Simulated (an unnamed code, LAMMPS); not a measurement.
# A vacancy of Al at several sites of amorphous 28Y2O3-72Al2O3 (mol %) (90 atoms), part 4 of 4

At which site of amorphous 28Y2O3-72Al2O3 (mol %) (90 atoms) does a vacancy of Al cost least, and what about the site decides it?

unnamed code; Kohn-Sham DFT, RPBE, PAW (set soft_2), plane waves.

The cell: 10 Y, 26 Al and 54 O. The quench rate of 20 K/ps far exceeds what a furnace or splat quench reaches. The starting topology of bonds comes from the classical model. Only the Γ point is sampled, in a cell whose shortest periodic width is 10 Å.

So far. Step 6 (Vacancy of Al, site Al36): The relaxation converged after 38 steps, 3.70 eV below its start, with a largest force component of 0.047 eV/Å.

### Step 7. Vacancy of Al, site Al11

The site has 4 bonded neighbours (O4) at 1.78 Å on average. 

Input file input.yaml:

```yaml
crystal:
  lattice:
    - [10.29549, 0.0, 0.0]
    - [0.0, 10.29549, 0.0]
    - [0.0, 0.0, 10.29549]
  atoms:
    [... atom lines 1 to 7 left out ...]
    - { symbol: "Y", position: [0.38025, 0.94937, 0.12411] }
    - { symbol: "Y", position: [0.14893, 0.61022, 0.20343] }
    - { symbol: "Y", position: [0.83013, 0.00978, 0.1412] }
    - { symbol: Al, position: [0.7493, 0.80329, 0.85136] }
    - { symbol: Al, position: [0.16778, 0.07564, 0.8747] }
    - { symbol: Al, position: [0.29953, 0.59033, 0.6859] }
    - { symbol: Al, position: [0.70383, 0.20371, 0.42796] }
    [... atom lines 15 to 89 left out ...]
magnetization:
  spin_polarized: true
kpoints:
  mp_grid: { grid: [1, 1, 1] }
hamiltonian:
  xc: rpbe
scf:
  occupations: { method: fermi_dirac, width: 0.025 }
  lower_state_search: "off"
output:
  forces: true
  eigenvalues: true
relax:
  f_tol: 0.05
  max_steps: 90
```

Command:

```
dft run input.yaml --threads 4 --pin off --max-ram 8192MiB --backend cpu --events-out ev --progress --plain --runs-dir out
```

Numbers of over 12 decimals in the logs are rounded to 6 here.

The program printed:

```text
[...]
Crystal: 89 atoms, lattice volume = 1091.292 Å³
Basis set: ecut = 420 eV, 21247 PW (Γ), exchange–correlation on 144×144×144 points (8 copies of the dense FFT grid, shifted against one another)
Bands: 345, of which v1, the nominal top of the filled ones, is band 255 counted from 1 (254 counted from 0)
Symmetry: 1 space group operations
[...]
k-points: 1
[...]
Starting moments: Σ|m| = 2.4 μB on 4 of 89 sites
[...]
SCF iter   1: F=—  HF=-82967.869420 eV  |F-HF|=—  |Δ(HF+E_count)|=         —  Δρ=5.44e-2 (↑4.85e-2 ↓5.44e-2)  dr2=2.15e2  dr2_m=1.19e0  M=2.858 μB ∫|m|=3.087 μB  β_m=0.30  ethr=3.10e-3  ⟨swp⟩=6.0  Hψ=2517  notcnv=0  defer=143
[...]
SCF iter   9: F=—  HF=-82925.832383 eV  |F-HF|=—  |Δ(HF+E_count)|=   2.48e-2  Δρ=9.37e-3 (↑3.13e-3 ↓9.37e-3)  dr2=3.64e0  dr2_m=2.24e-1  M=3.000 μB ∫|m|=3.159 μB  β_m=0.27  ethr=5.79e-4  ⟨swp⟩=1.5  Hψ=821  notcnv=0  defer=168
[...]
SCF iter  13: F=—  HF=-82925.736089 eV  |F-HF|=—  |Δ(HF+E_count)|=   6.80e-2  Δρ=1.65e-3 (↑1.35e-3 ↓1.65e-3)  dr2=4.32e-1  dr2_m=7.84e-3  M=3.000 μB ∫|m|=3.253 μB  β_m=0.45  ethr=1.53e-4  ⟨swp⟩=2.5  Hψ=1039  notcnv=0  defer=168
[...]
SCF iter  15: F=—  HF=-82925.646578 eV  |F-HF|=—  |Δ(HF+E_count)|=   1.32e-2  Δρ=2.45e-3 (↑5.95e-4 ↓2.45e-3)  dr2=5.48e-2  dr2_m=1.78e-2  M=2.994 μB ∫|m|=3.242 μB  β_m=0.64  ethr=4.66e-5  ⟨swp⟩=3.5  Hψ=1007  notcnv=0  defer=168
[...]
SCF iter  24: F=-82925.657285 eV  HF=-82925.657293 eV  |F-HF|=8.89e-6  |Δ(HF+E_count)|=   1.99e-5  Δρ=4.57e-5 (↑1.39e-5 ↓4.57e-5)  dr2=2.31e-5  dr2_m=5.56e-6  M=2.997 μB ∫|m|=3.233 μB  β_m=0.56  ethr=1.23e-8  ⟨swp⟩=13.5  Hψ=4470  notcnv=0
SCF iter  25: F=-82925.657296 eV  HF=-82925.657299 eV  |F-HF|=2.81e-6  |Δ(HF+E_count)|=   5.11e-6  Δρ=2.65e-5 (↑7.21e-6 ↓2.65e-5)  dr2=7.97e-6  dr2_m=1.86e-6  M=2.997 μB ∫|m|=3.233 μB  ethr=4.53e-9  ⟨swp⟩=2.0  Hψ=2064  notcnv=0
SCF 1 converged in 25 iterations: F = -82925.657296 eV  dr2 = 7.97e-6
[...]
relax step   1: F+E_penalty+E_count = -82925.65729571 eV  Δ(F+E_penalty+E_count) = +0.000e0 eV  max|allowed force component| = 1.120e0 eV/Å  Δτ_max = 0.0000 Å  (25 SCF iters, dr2 threshold 6.25e-5 eV, accepted)
[... from here on, the SCF cycles and remarks between the steps are left out ...]
relax step   2: F+E_penalty+E_count = -82926.03129687 eV  Δ(F+E_penalty+E_count) = -3.740e-1 eV  max|allowed force component| = 7.852e-1 eV/Å  Δτ_max = 0.1997 Å  (14 SCF iters, dr2 threshold 7.83e-5 eV, accepted)
relax step   3: F+E_penalty+E_count = -82926.23039731 eV  Δ(F+E_penalty+E_count) = -1.991e-1 eV  max|allowed force component| = 4.654e-1 eV/Å  Δτ_max = 0.1668 Å  (19 SCF iters, dr2 threshold 3.85e-5 eV, accepted)
relax step   4: F+E_penalty+E_count = -82926.27809646 eV  Δ(F+E_penalty+E_count) = -4.770e-2 eV  max|allowed force component| = 5.470e-1 eV/Å  Δτ_max = 0.2000 Å  (18 SCF iters, dr2 threshold 7.61e-5 eV, accepted)
relax step   5: F+E_penalty+E_count = -82926.40850037 eV  Δ(F+E_penalty+E_count) = -1.304e-1 eV  max|allowed force component| = 2.103e-1 eV/Å  Δτ_max = 0.0551 Å  (11 SCF iters, dr2 threshold 1.00e-4 eV, accepted)
relax step   6: F+E_penalty+E_count = -82926.41384263 eV  Δ(F+E_penalty+E_count) = -5.342e-3 eV  max|allowed force component| = 3.899e-1 eV/Å  Δτ_max = 0.2000 Å  (18 SCF iters, dr2 threshold 6.54e-6 eV, accepted)
relax step   7: F+E_penalty+E_count = -82926.47082449 eV  Δ(F+E_penalty+E_count) = -5.698e-2 eV  max|allowed force component| = 8.932e-2 eV/Å  Δτ_max = 0.0483 Å  (14 SCF iters, dr2 threshold 2.25e-5 eV, accepted)
relax step   8: F+E_penalty+E_count = -82926.47895107 eV  Δ(F+E_penalty+E_count) = -8.127e-3 eV  max|allowed force component| = 1.096e-1 eV/Å  Δτ_max = 0.0316 Å  (19 SCF iters, accepted)
relax step   9: F+E_penalty+E_count = -82926.44205339 eV  Δ(F+E_penalty+E_count) = +3.690e-2 eV  max|allowed force component| = 2.958e-1 eV/Å  Δτ_max = 0.2000 Å  (29 SCF iters, rejected (line search))
relax step  10: F+E_penalty+E_count = -82926.49489315 eV  Δ(F+E_penalty+E_count) = -1.594e-2 eV  max|allowed force component| = 5.099e-2 eV/Å  Δτ_max = 0.0981 Å  (21 SCF iters, accepted)
relax step  11: F+E_penalty+E_count = -82926.50156412 eV  Δ(F+E_penalty+E_count) = -6.671e-3 eV  max|allowed force component| = 6.896e-2 eV/Å  Δτ_max = 0.0983 Å  (20 SCF iters, accepted)
relax step  12: F+E_penalty+E_count = -82926.50691694 eV  Δ(F+E_penalty+E_count) = -5.353e-3 eV  max|allowed force component| = 9.101e-2 eV/Å  Δτ_max = 0.0343 Å  (20 SCF iters, accepted)
relax step  13: F+E_penalty+E_count = -82926.51370588 eV  Δ(F+E_penalty+E_count) = -6.789e-3 eV  max|allowed force component| = 6.574e-2 eV/Å  Δτ_max = 0.0285 Å  (14 SCF iters, dr2 threshold 8.28e-6 eV, accepted)
relax step  14: F+E_penalty+E_count = -82926.51986988 eV  Δ(F+E_penalty+E_count) = -6.164e-3 eV  max|allowed force component| = 8.030e-2 eV/Å  Δτ_max = 0.0526 Å  (18 SCF iters, accepted)
relax step  15: F+E_penalty+E_count = -82926.52702208 eV  Δ(F+E_penalty+E_count) = -7.152e-3 eV  max|allowed force component| = 9.812e-2 eV/Å  Δτ_max = 0.0259 Å  (13 SCF iters, dr2 threshold 3.36e-6 eV, accepted)
relax step  16: F+E_penalty+E_count = -82926.53646846 eV  Δ(F+E_penalty+E_count) = -9.446e-3 eV  max|allowed force component| = 1.343e-1 eV/Å  Δτ_max = 0.0217 Å  (12 SCF iters, dr2 threshold 9.63e-6 eV, accepted)
relax step  17: F+E_penalty+E_count = -82926.54285979 eV  Δ(F+E_penalty+E_count) = -6.391e-3 eV  max|allowed force component| = 1.395e-1 eV/Å  Δτ_max = 0.0512 Å  (11 SCF iters, dr2 threshold 1.80e-5 eV, accepted)
relax step  18: F+E_penalty+E_count = -82926.55175571 eV  Δ(F+E_penalty+E_count) = -8.896e-3 eV  max|allowed force component| = 7.527e-2 eV/Å  Δτ_max = 0.0180 Å  (9 SCF iters, dr2 threshold 1.95e-5 eV, accepted)
relax step  19: F+E_penalty+E_count = -82926.55883808 eV  Δ(F+E_penalty+E_count) = -7.082e-3 eV  max|allowed force component| = 7.164e-2 eV/Å  Δτ_max = 0.0181 Å  (14 SCF iters, accepted)
relax step  20: F+E_penalty+E_count = -82926.56328933 eV  Δ(F+E_penalty+E_count) = -4.451e-3 eV  max|allowed force component| = 8.421e-2 eV/Å  Δτ_max = 0.0199 Å  (12 SCF iters, accepted)
relax step  21: F+E_penalty+E_count = -82926.56588321 eV  Δ(F+E_penalty+E_count) = -2.594e-3 eV  max|allowed force component| = 6.401e-2 eV/Å  Δτ_max = 0.0206 Å  (8 SCF iters, dr2 threshold 6.42e-6 eV, accepted)
relax step  22: F+E_penalty+E_count = -82926.44828737 eV  Δ(F+E_penalty+E_count) = +1.176e-1 eV  max|allowed force component| = 6.643e-1 eV/Å  Δτ_max = 0.2000 Å  (15 SCF iters, rejected (line search))
relax step  23: F+E_penalty+E_count = -82926.57172857 eV  Δ(F+E_penalty+E_count) = -5.845e-3 eV  max|allowed force component| = 4.475e-2 eV/Å  Δτ_max = 0.0354 Å  (15 SCF iters, accepted)
SCF converged after 15 iterations
Magnetization: 2.9984 μB (255.9992 up, 253.0008 down)
Absolute magnetization: 3.3227 μB (∫|ρ↑−ρ↓|, with the PAW one-centre terms)
[...]
Per-site moments (μB) at R_I (Å): [(-0.00378882, 0.890308), (-0.00010117, 0.894507), (0.000577416, 0.905688), (-2.6050944472033774e-5, 0.883347), (-0.00198433, [...]
Free energy (F): -82926.571729 eV
[...]
Internal energy: -82926.570538 eV  (E = F + TS)
E sigma→0 (E₀):  -82926.571133 eV
Entropy (-TS):   -0.001191 eV (-0.013 meV/atom)
Fermi energy:    6.235107 eV
[...]
Σ components = -82926.571729   (vs F -82926.571729, Δ=0.00e0)
--- Forces (eV/Å), atoms counted from 1 ---
  atom   1  Y     -0.01769316    -0.00822356     0.01185614
  atom   2  Y      0.00045006    -0.00091231    -0.00629093
  atom   3  Y     -0.02317592     0.02666860    -0.00917592
  atom   4  Y     -0.01180350     0.00302358     0.00418049
[...]
atom  89  O      0.01257481    -0.00750412    -0.00784866
  max |Σ_I F_I| component: 9.67e-5 eV/Å
--- Band table (eV) ---
[...]
--- Relaxed structure (23 steps of the walk, 21 accepted, 0 SCFs on fresh bases) ---
  F+E_penalty+E_count = -82926.57172857 eV   max|allowed force component| = 4.475e-2 eV/Å
  atoms:
    - { symbol: Y, position: [0.092149, 0.396101, 0.558760] }
    - { symbol: Y, position: [0.161355, 0.238117, 0.252934] }
    - { symbol: Y, position: [0.094221, 0.791015, 0.942855] }
    - { symbol: Y, position: [0.752076, 0.704726, 0.163481] }
[...]
- { symbol: O, position: [0.416620, 0.862692, 0.324203] }
```

It took 12 min on 4 threads of Intel Xeon Platinum 8488C (Sapphire Rapids), shared host; peak memory 2.3 GiB; 47 min of CPU time.

The relaxation converged after 23 steps, 0.914 eV below its start, with a largest force component of 0.045 eV/Å.

The surroundings of the place of the removed atom, after relaxation: 11 atoms, nearest first, with positions taken from that point. Atoms keep their numbers of the cell before the removal, where the removed atom was number 11.

```tsv
atom	x	y	z	distance (Å)	bonds	moment (μB)
O64	0.66	1.31	-0.62	1.59	2	0.52
O62	1.07	-1.74	-0.73	2.17	3	0.01
O55	1.24	0.72	1.88	2.36	3	0.14
O70	-2.39	0.06	0.60	2.46	2	0.47
Y1	2.38	0.52	-1.73	2.99	8	0.00
O37	-1.75	2.09	-1.27	3.01	3	0.06
Al32	-0.16	2.89	-0.88	3.02	5	0.00
Al18	1.17	-0.85	2.68	3.05	4	0.00
Al22	0.29	2.15	2.15	3.06	4	0.00
O51	0.10	-0.73	-3.00	3.09	4	0.01
O87	-0.02	-2.09	2.38	3.16	3	0.00
```

The column of bonds counts only the pairs O-Al within 2.38 Å, O-Y within 3.02 Å; other neighbours, such as metal atoms beside each other in a compound, aren't counted, and periodic images can show an atom twice.

The largest move is 0.76 Å, by O70.

### Step 8. Vacancy of Al, site Al12

The site has 4 bonded neighbours (O4) at 1.80 Å on average. 

input.yaml, the sections that differ from step 7:

```yaml
crystal:
  lattice:
    - [10.29549, 0.0, 0.0]
    - [0.0, 10.29549, 0.0]
    - [0.0, 0.0, 10.29549]
  atoms:
    [... atom lines 1 to 8 left out ...]
    - { symbol: "Y", position: [0.14893, 0.61022, 0.20343] }
    - { symbol: "Y", position: [0.83013, 0.00978, 0.1412] }
    - { symbol: Al, position: [0.86106, 0.34562, 0.72718] }
    - { symbol: Al, position: [0.16778, 0.07564, 0.8747] }
    - { symbol: Al, position: [0.29953, 0.59033, 0.6859] }
    - { symbol: Al, position: [0.70383, 0.20371, 0.42796] }
    - { symbol: Al, position: [0.91163, 0.03141, 0.72624] }
    [... atom lines 16 to 89 left out ...]
# magnetization, kpoints, hamiltonian, scf, output, relax: as in step 7
```

The program printed:

```text
[...]
Crystal: 89 atoms, lattice volume = 1091.292 Å³
Basis set: ecut = 420 eV, 21247 PW (Γ), exchange–correlation on 144×144×144 points (8 copies of the dense FFT grid, shifted against one another)
Bands: 345, of which v1, the nominal top of the filled ones, is band 255 counted from 1 (254 counted from 0)
Symmetry: 1 space group operations
[...]
k-points: 1
[...]
Starting moments: Σ|m| = 2.4 μB on 4 of 89 sites
[...]
SCF iter   1: F=—  HF=-82969.398447 eV  |F-HF|=—  |Δ(HF+E_count)|=         —  Δρ=5.01e-2 (↑4.58e-2 ↓5.01e-2)  dr2=1.64e2  dr2_m=1.03e0  M=2.994 μB ∫|m|=3.282 μB  β_m=0.30  ethr=3.10e-3  ⟨swp⟩=6.0  Hψ=2762  notcnv=0  defer=27
[...]
SCF iter   4: F=—  HF=-82929.309353 eV  |F-HF|=—  |Δ(HF+E_count)|=    8.39e0  Δρ=3.08e-2 (↑2.11e-2 ↓3.08e-2)  dr2=4.02e1  dr2_m=9.09e-1  M=1.282 μB ∫|m|=1.694 μB  β_m=0.30  ethr=3.10e-3  ⟨swp⟩=2.5  Hψ=1459  notcnv=0  defer=168
[...]
SCF iter  11: F=—  HF=-82925.995162 eV  |F-HF|=—  |Δ(HF+E_count)|=   4.78e-2  Δρ=6.62e-3 (↑4.53e-3 ↓6.62e-3)  dr2=1.64e0  dr2_m=8.70e-2  M=3.000 μB ∫|m|=3.174 μB  β_m=0.30  ethr=5.07e-4  ⟨swp⟩=2.5  Hψ=667  notcnv=0  defer=170
[...]
SCF iter  15: F=—  HF=-82926.204948 eV  |F-HF|=—  |Δ(HF+E_count)|=   1.87e-1  Δρ=1.26e-2 (↑1.81e-3 ↓1.26e-2)  dr2=2.66e0  dr2_m=3.96e-1  M=3.000 μB ∫|m|=3.250 μB  β_m=0.08  ethr=5.39e-5  ⟨swp⟩=6.0  Hψ=915  notcnv=0  defer=170  recentre
[...]
SCF iter  27: F=—  HF=-82926.186534 eV  |F-HF|=—  |Δ(HF+E_count)|=   1.05e-5  Δρ=7.14e-5 (↑1.49e-5 ↓7.14e-5)  dr2=7.71e-5  dr2_m=1.13e-5  M=3.000 μB ∫|m|=3.250 μB  β_m=0.57  ethr=4.33e-9  ⟨swp⟩=2.0  Hψ=940  notcnv=0  recentre
SCF iter  28: F=-82926.186527 eV  HF=-82926.186531 eV  |F-HF|=4.20e-6  |Δ(HF+E_count)|=   3.65e-6  Δρ=2.91e-5 (↑6.66e-6 ↓2.91e-5)  dr2=8.46e-6  dr2_m=2.16e-6  M=3.000 μB ∫|m|=3.250 μB  ethr=4.33e-9  ⟨swp⟩=2.0  Hψ=2018  notcnv=0
SCF 1 converged in 28 iterations: F = -82926.186527 eV  dr2 = 8.46e-6
[...]
relax step   1: F+E_penalty+E_count = -82926.18652650 eV  Δ(F+E_penalty+E_count) = +0.000e0 eV  max|allowed force component| = 1.319e0 eV/Å  Δτ_max = 0.0000 Å  (28 SCF iters, dr2 threshold 6.25e-5 eV, accepted)
[... from here on, the SCF cycles and remarks between the steps are left out ...]
relax step   2: F+E_penalty+E_count = -82926.78638531 eV  Δ(F+E_penalty+E_count) = -5.999e-1 eV  max|allowed force component| = 8.969e-1 eV/Å  Δτ_max = 0.1983 Å  (15 SCF iters, dr2 threshold 1.00e-4 eV, accepted)
relax step   3: F+E_penalty+E_count = -82927.13934386 eV  Δ(F+E_penalty+E_count) = -3.530e-1 eV  max|allowed force component| = 6.271e-1 eV/Å  Δτ_max = 0.1724 Å  (17 SCF iters, dr2 threshold 5.03e-5 eV, accepted)
relax step   4: F+E_penalty+E_count = -82926.91454350 eV  Δ(F+E_penalty+E_count) = +2.248e-1 eV  max|allowed force component| = 6.397e-1 eV/Å  Δτ_max = 0.2000 Å  (21 SCF iters, dr2 threshold 1.00e-4 eV, rejected (line search))
relax step   5: F+E_penalty+E_count = -82927.29787884 eV  Δ(F+E_penalty+E_count) = -1.585e-1 eV  max|allowed force component| = 2.652e-1 eV/Å  Δτ_max = 0.0975 Å  (28 SCF iters, accepted)
relax step   6: F+E_penalty+E_count = -82927.37386382 eV  Δ(F+E_penalty+E_count) = -7.598e-2 eV  max|allowed force component| = 3.629e-1 eV/Å  Δτ_max = 0.1000 Å  (16 SCF iters, dr2 threshold 1.26e-5 eV, accepted)
relax step   7: F+E_penalty+E_count = -82927.46147784 eV  Δ(F+E_penalty+E_count) = -8.761e-2 eV  max|allowed force component| = 1.897e-1 eV/Å  Δτ_max = 0.1469 Å  (15 SCF iters, dr2 threshold 2.35e-5 eV, accepted)
relax step   8: F+E_penalty+E_count = -82927.54597209 eV  Δ(F+E_penalty+E_count) = -8.449e-2 eV  max|allowed force component| = 3.064e-1 eV/Å  Δτ_max = 0.1952 Å  (10 SCF iters, dr2 threshold 9.84e-6 eV, accepted)
relax step   9: F+E_penalty+E_count = -82927.53121556 eV  Δ(F+E_penalty+E_count) = +1.476e-2 eV  max|allowed force component| = 4.307e-1 eV/Å  Δτ_max = 0.1090 Å  (8 SCF iters, dr2 threshold 2.57e-5 eV, rejected (line search))
relax step  10: F+E_penalty+E_count = -82927.61685019 eV  Δ(F+E_penalty+E_count) = -7.088e-2 eV  max|allowed force component| = 1.462e-1 eV/Å  Δτ_max = 0.0519 Å  (12 SCF iters, accepted)
relax step  11: F+E_penalty+E_count = -82927.63356232 eV  Δ(F+E_penalty+E_count) = -1.671e-2 eV  max|allowed force component| = 2.978e-1 eV/Å  Δτ_max = 0.0911 Å  (9 SCF iters, dr2 threshold 4.86e-6 eV, accepted)
relax step  12: F+E_penalty+E_count = -82927.65401465 eV  Δ(F+E_penalty+E_count) = -2.045e-2 eV  max|allowed force component| = 1.448e-1 eV/Å  Δτ_max = 0.0376 Å  (7 SCF iters, dr2 threshold 2.02e-5 eV, accepted)
relax step  13: F+E_penalty+E_count = -82927.66396158 eV  Δ(F+E_penalty+E_count) = -9.947e-3 eV  max|allowed force component| = 8.428e-2 eV/Å  Δτ_max = 0.0286 Å  (7 SCF iters, dr2 threshold 4.96e-6 eV, accepted)
relax step  14: F+E_penalty+E_count = -82927.60109497 eV  Δ(F+E_penalty+E_count) = +6.287e-2 eV  max|allowed force component| = 2.389e-1 eV/Å  Δτ_max = 0.2000 Å  (12 SCF iters, rejected (line search))
relax step  15: F+E_penalty+E_count = -82927.67376067 eV  Δ(F+E_penalty+E_count) = -9.799e-3 eV  max|allowed force component| = 2.530e-2 eV/Å  Δτ_max = 0.0623 Å  (12 SCF iters, accepted)
SCF converged after 12 iterations
Magnetization: 3.0000 μB (256.0000 up, 253.0000 down)
Absolute magnetization: 3.3277 μB (∫|ρ↑−ρ↓|, with the PAW one-centre terms)
[...]
Per-site moments (μB) at R_I (Å): [(1.7560643599733222e-5, 0.905679), (6.278650725268811e-5, 0.888235), (-0.00373082, 0.924698), (0.000345703, 0.888537), (-0.00332215, 0.889992), [...]
Free energy (F): -82927.673761 eV
[...]
Internal energy: -82927.673760 eV  (E = F + TS)
E sigma→0 (E₀):  -82927.673760 eV
Entropy (-TS):   -0.000001 eV (-0.000 meV/atom)
Fermi energy:    6.361814 eV
[...]
Σ components = -82927.673761   (vs F -82927.673761, Δ=0.00e0)
--- Forces (eV/Å), atoms counted from 1 ---
  atom   1  Y      0.00105935    -0.00961135     0.00603392
  atom   2  Y     -0.00507385     0.01084170    -0.00655455
  atom   3  Y     -0.01271903     0.00139970    -0.00818659
  atom   4  Y      0.00377769    -0.01330188     0.01136416
[...]
atom  89  O     -0.00635235    -0.00232461    -0.00874191
  max |Σ_I F_I| component: 1.22e-4 eV/Å
--- Band table (eV) ---
[...]
--- Relaxed structure (15 steps of the walk, 12 accepted, 0 SCFs on fresh bases) ---
  F+E_penalty+E_count = -82927.67376067 eV   max|allowed force component| = 2.530e-2 eV/Å
  atoms:
    - { symbol: Y, position: [0.127580, 0.412970, 0.547466] }
    - { symbol: Y, position: [0.158968, 0.240409, 0.253310] }
    - { symbol: Y, position: [0.078301, 0.782168, 0.922615] }
    - { symbol: Y, position: [0.746170, 0.707274, 0.178368] }
[...]
- { symbol: O, position: [0.405233, 0.865620, 0.324142] }
```

Run time: 6.2 min. Hardware: 4 threads; peak memory 2.3 GiB.

The relaxation converged after 15 steps, 1.49 eV below its start, with a largest force component of 0.025 eV/Å.

### Step 9. Vacancy of Al, site Al30

The site has 5 bonded neighbours (O5) at 1.87 Å on average. 

Input and log are left out; they have the form of those shown for this kind of step.

Run time: 5.3 min. Hardware: 4 threads of Intel Xeon Platinum 8488C (Sapphire Rapids), shared host; peak memory 2.3 GiB.

The relaxation converged after 16 steps, 1.85 eV below its start, with a largest force component of 0.049 eV/Å.

The surroundings of the place of the removed atom, after relaxation: 13 atoms, nearest first, with positions taken from that point. Atoms keep their numbers of the cell before the removal, where the removed atom was number 30.

```tsv
atom	x	y	z	distance (Å)	bonds	moment (μB)
O61	-0.64	1.82	0.03	1.93	2	0.68
O38	-0.91	-0.71	1.63	2.00	3	0.02
O63	-1.61	0.00	-1.45	2.16	3	0.33
O71	1.88	1.09	-0.51	2.24	4	0.03
O73	0.48	-2.31	0.06	2.36	4	0.01
Y2	-1.94	-1.66	-0.05	2.55	7	0.00
Al21	0.45	-1.75	1.88	2.61	5	0.00
Al31	0.87	2.74	0.05	2.87	5	0.00
O72	2.20	-0.81	1.85	2.99	3	0.00
Al24	2.67	0.82	1.15	3.02	4	0.00
Al20	2.10	0.52	-2.20	3.09	4	0.00
Al29	1.93	-2.34	-0.93	3.17	4	0.00
Y9	-2.67	1.76	-0.58	3.25	6	-0.01
```

The column of bonds counts only the pairs O-Al within 2.19 Å, O-Y within 3.00 Å; other neighbours, such as metal atoms beside each other in a compound, aren't counted, and periodic images can show an atom twice.

The largest move is 0.59 Å, by O71.

### Step 10. Vacancy of Al, site Al31

The site has 4 bonded neighbours (O4) at 1.77 Å on average. 

Input and log are left out; they have the form of those shown for this kind of step.

Elapsed: 8.7 min, on 4 threads of Intel Xeon Platinum 8488C (Sapphire Rapids), shared host; peak memory 2.3 GiB; 33 min of CPU time.

The relaxation converged after 21 steps, 1.41 eV below its start, with a largest force component of 0.044 eV/Å.

### Step 11. The sites compared

All these cells hold the same atoms, so their energies can be compared with no chemical potential.

```tsv
site	neighbours	mean distance (Å)	atoms within 6 Å	energy over the best site (eV)	before relaxation (eV)	gain on relaxing (eV)	moment (μB)
Al36	O6	1.94	71	0.00	1.20	3.70	3.0
Al30	O5	1.87	73	0.66	0.00	1.85	3.0
Al19	O4	1.76	76	1.28	0.28	1.50	3.0
Al12	O4	1.80	72	1.40	0.38	1.49	3.0
Al31	O4	1.77	73	1.50	0.41	1.41	3.0
Al11	O4	1.78	73	2.50	0.91	0.91	3.0
```

Neighbours are those of the relaxed host within 2.48 Å (O-Al); other pairs aren't counted.

### Step 12. Findings

The cheapest site is Al36 (6 neighbours, O6); the dearest, Al11 (4 neighbours, O4), costs 2.5 eV more. By coordination the energies over the best site are 1.28 to 2.50 eV with 4 neighbours, 0.66 eV with 5 neighbours and 0.00 eV with 6 neighbours. Relaxation changes the order: the best site before relaxing was Al30.

Caveats: Defects are neutral and interact with their images. The reference ran with fixed occupations, but 6 of the 6 defect cells with fermi-dirac smearing of 0.025 eV, spin polarised. In a disordered cell the relaxation can also rearrange atoms far from the site. In the spin-polarised runs the search for a state of lower energy was switched off. Only 6 of the 26 Al sites were tried; unless symmetry makes the others alike to these, a cheaper one may exist. A local or semilocal functional tends to spread out the unpaired spin of such defects. The pressure of 7.0 GPa means that a free cell would grow at this level.

The DFT runs together took 56 min of wall time.

[Logs are printed without paths, hosts, clocks, repeated set-up lines and the standing remarks that a program may print on its own settings, such as how far it seeks lower states.]

[Hosts, paths, dates, database ids (printed as entryN), source tags and the programs' standing remarks are cut or masked in the printed files.]
